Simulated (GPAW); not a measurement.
# A Mo chain with one N atom in line: converging a transmission, part 4 of 4

How do the numerical settings move the conductance of a Mo chain with one N atom in line?

GPAW 26.7.0; GPAW LCAO, PAW setups; Landauer transmission from Green's functions with principal layers (ASE), zero bias.

So far, transmission at the Fermi level (one spin): step 2 (base settings) 2.84; step 14 (energies [-2, 2, 0.1] eV) 2.84; step 15 (energies [-2, 2, 0.025] eV) 2.84; step 18 (smearing 0.01 eV) 2.87; step 19 (smearing 0.03 eV) 2.88.

## Step 20: Smearing: width = 0.2

The input, run.py:

```python
import json
import numpy as np
from ase import Atoms
from ase.transport.calculators import TransportCalculator
from gpaw import GPAW, FermiDirac
from gpaw.lcao.tools import get_lcao_hamiltonian
from scipy.linalg import eigh

# The junction with lead layers at both ends, along the third cell vector
device = Atoms(
    ['Mo', 'Mo', 'Mo', 'Mo', 'Mo', 'Mo', 'Mo', 'N', 'Mo', 'Mo', 'Mo', 'Mo', 'Mo', 'Mo', 'Mo'],
    positions=[
        [4.50000, 4.50000, 1.12500],
        [4.50000, 4.50000, 3.37500],
        [4.50000, 4.50000, 5.62500],
        [4.50000, 4.50000, 7.87500],
        [4.50000, 4.50000, 10.12500],
        [4.50000, 4.50000, 12.37500],
        [4.50000, 4.50000, 14.62500],
        [4.50000, 4.50000, 16.33080],
        [4.50000, 4.50000, 18.03660],
        [4.50000, 4.50000, 20.28660],
        [4.50000, 4.50000, 22.53660],
        [4.50000, 4.50000, 24.78660],
        [4.50000, 4.50000, 27.03660],
        [4.50000, 4.50000, 29.28660],
        [4.50000, 4.50000, 31.53660]],
    cell=[[9.0, 0.0, 0.0], [0.0, 9.0, 0.0], [0.0, 0.0, 32.6616]],
    pbc=True)

# One principal layer of the lead: the first 5 atoms of the device
lead = Atoms(
    ['Mo', 'Mo', 'Mo', 'Mo', 'Mo'],
    positions=[
        [4.50000, 4.50000, 1.12500],
        [4.50000, 4.50000, 3.37500],
        [4.50000, 4.50000, 5.62500],
        [4.50000, 4.50000, 7.87500],
        [4.50000, 4.50000, 10.12500]],
    cell=[[9.0, 0.0, 0.0], [0.0, 9.0, 0.0], [0.0, 0.0, 11.25]],
    pbc=True)

settings = dict(mode='lcao', basis='dzp', xc='LDA', h=0.18,
                occupations=FermiDirac(0.2), maxiter=250,
                mixer=dict(beta=0.1, nmaxold=8, weight=100.0),
                convergence=dict(density=0.0001))
energies = np.arange(-2, 2 + 1e-9, 0.05)
eta = 0.0001
n1, n2 = 1, 1
# k and -k transmit alike, so half of the mesh across the current serves
mesh = [(i, j) for i in range(n1) for j in range(n2) if (i, j) <= (-i % n1, -j % n2)]
weights = np.array([1 if (i, j) == (-i % n1, -j % n2) else 2 for i, j in mesh]) / (n1 * n2)

# [... helper functions left out ...]
fermi_lead = ground_state(lead, (1, 1, 10), 'lead.txt')
fermi_device = ground_state(device, (1, 1, 3), 'device.txt')
# [... loop over the mesh left out, but for ...]
        # Shift the lead onto the potential of the device's first layer
        shift = ((H[:, 0, 0] - H0[:, 0, 0]) / S0[0, 0]).real.mean()
# [...]
kT = 8.617333e-5 * 500
bias = [0.1, 0.2, 0.5, 1.0, 1.5, 2.0]
# [... integrals and printing left out ...]
```

Launch:

```console
OMP_NUM_THREADS=1 OPENBLAS_NUM_THREADS=2 python run.py
```

Output:

```text
basis functions: device 419, principal layer 145
Fermi level: lead -2.9831 eV, device -3.0103 eV; lead shifted by 0.0064 eV
largest coupling past the next layer 2.75e-05 eV, largest misfit of the first layer 0.049 eV
  E-E_F (eV)   T (one spin)  [channel counts left out]
    -2.000    1.9023e+00
    -1.950    1.9355e+00
    -1.900    1.9667e+00
[...]
1.950    1.2676e+00
     2.000    9.8588e-01
conductance at 500 K: 2.793 G0 a cell; thermopower -0.0853 uV/K
current from the zero-bias T(E) at 0.1 V: 21.639 uA
current from the zero-bias T(E) at 0.2 V: 43.271 uA
current from the zero-bias T(E) at 0.5 V: 108.02 uA
current from the zero-bias T(E) at 1.0 V: 214.42 uA
current from the zero-bias T(E) at 1.5 V: 317.45 uA
current from the zero-bias T(E) at 2.0 V: 417.05 uA
```

It took 4.2 min on 2 threads of Arm Neoverse V1, shared host; peak memory 2 GiB.

One spin. Table of transmission, zone mean by energy, zero at the Fermi level:

energy (eV), transmission, zone mean and a bar from the least value:
```
    -2.00       1.90 ###############
    -1.90       1.97 ################
    -1.80       2.02 #################
    -1.70       2.08 ##################
    -1.55       2.59 ###########################
    -1.45       2.29 ######################
    -1.35       2.34 ######################
    -1.25       2.38 #######################
    -1.15       2.41 ########################
    -1.05       2.44 ########################
    -0.90       2.48 #########################
    -0.80       2.52 #########################
    -0.70       2.58 ##########################
    -0.60       2.63 ###########################
    -0.50       2.68 ############################
    -0.40       2.74 #############################
    -0.25       2.78 ##############################
    -0.15       2.79 ##############################
    -0.05       2.79 ##############################
     0.00       2.79 ##############################
     0.05       2.80 ##############################
     0.15       2.79 ##############################
     0.25       2.78 ##############################
     0.40       2.75 #############################
     0.50       2.73 #############################
     0.60       2.71 #############################
     0.70       2.68 ############################
     0.80       2.66 ############################
     0.90       2.64 ###########################
     1.05       2.60 ###########################
     1.15       2.56 ##########################
     1.25       2.51 #########################
     1.35       2.44 ########################
     1.45       2.38 #######################
     1.55       2.29 ######################
     1.70       2.10 ##################
     1.80       1.91 ###############
     1.90       1.56 #########
     2.00       0.99
```

The conductance, 2.79 G₀, lies 1.4 % below that of the base run.

## Step 21: Smearing: width = 0.4

run.py, as its differences from that of step 20:

```diff
@@ -43,3 +43,3 @@
 settings = dict(mode='lcao', basis='dzp', xc='LDA', h=0.18,
-                occupations=FermiDirac(0.2), maxiter=250,
+                occupations=FermiDirac(0.4), maxiter=250,
                 mixer=dict(beta=0.1, nmaxold=8, weight=100.0),
```

Output:

```text
basis functions: device 419, principal layer 145
Fermi level: lead -2.9585 eV, device -2.9658 eV; lead shifted by 0.0014 eV
largest coupling past the next layer 2.75e-05 eV, largest misfit of the first layer 0.039 eV
  E-E_F (eV)   T (one spin)  [channel counts left out]
    -2.000    1.9184e+00
    -1.950    1.9472e+00
    -1.900    1.9752e+00
[...]
1.950    8.9634e-01
     2.000    8.9148e-01
conductance at 500 K: 2.7639 G0 a cell; thermopower -0.2391 uV/K
current from the zero-bias T(E) at 0.1 V: 21.414 uA
current from the zero-bias T(E) at 0.2 V: 42.82 uA
current from the zero-bias T(E) at 0.5 V: 106.92 uA
current from the zero-bias T(E) at 1.0 V: 212.85 uA
current from the zero-bias T(E) at 1.5 V: 316.39 uA
current from the zero-bias T(E) at 2.0 V: 416.83 uA
```

Elapsed: 3.8 min, on 2 threads; peak memory 2 GiB.

The conductance, 2.76 G₀, lies 2.4 % below that of the base run.

## Step 22: Convergence in the smearing

The runs and the base run on one axis.

This step: convergence of the conductance (GPAW 26.7.0).

Conductance against smearing:

```csv
smearing (eV),conductance (G₀)
0.010,2.86
0.030,2.87
0.100,2.83
0.200,2.79
0.400,2.76
```

## Step 23: Outcome

```json
{
  "conductance at the base settings": "2.83 G₀",
  "range over the lead periods between scatterer and principal layer (0 to 6)": "2.81 to 2.83 G₀",
  "range over the density threshold (1.0e-6 to 0.1)": "2.76 to 2.83 G₀",
  "range over the energy step (0.0125 to 0.2 eV)": "2.83 to 2.83 G₀",
  "range over the smearing (0.01 to 0.4 eV)": "2.76 to 2.87 G₀"
}
```

**Reading.** At the base settings the conductance, averaged at 500 K, is 2.83 G₀. In the lead periods between scatterer and principal layer, no value tried moves the conductance by 3 %. In the density threshold, no value tried moves the conductance by 3 %. In the energy step, no value tried moves the conductance by 3 %. The smearing of the SCF moves the conductance between 2.76 and 2.87 G₀; a narrow width also needs more k-points. Over the ranges tried, the smearing moves it most, counted as a ratio. The geometry was built from estimated bond lengths and not relaxed, so the numbers describe this model structure. The run had no spin polarisation, so a magnetic state, which chains and small molecules with open shells often have, wasn't tested. An evenly spaced straight chain is an idealisation: free chains tend to dimerise, zigzag or, where a band edge lies near the Fermi level, turn magnetic. The currents use the zero-bias T(E) throughout, which holds only while the bias is small against the distance to the nearest feature.

[Logs are printed without paths, hosts, clocks, repeated set-up lines and the standing remarks that a program may print on its own settings, such as how far it seeks lower states.]

[Hosts, paths, dates, database ids (printed as entryN), source tags and the programs' standing remarks are cut or masked in the printed files.]
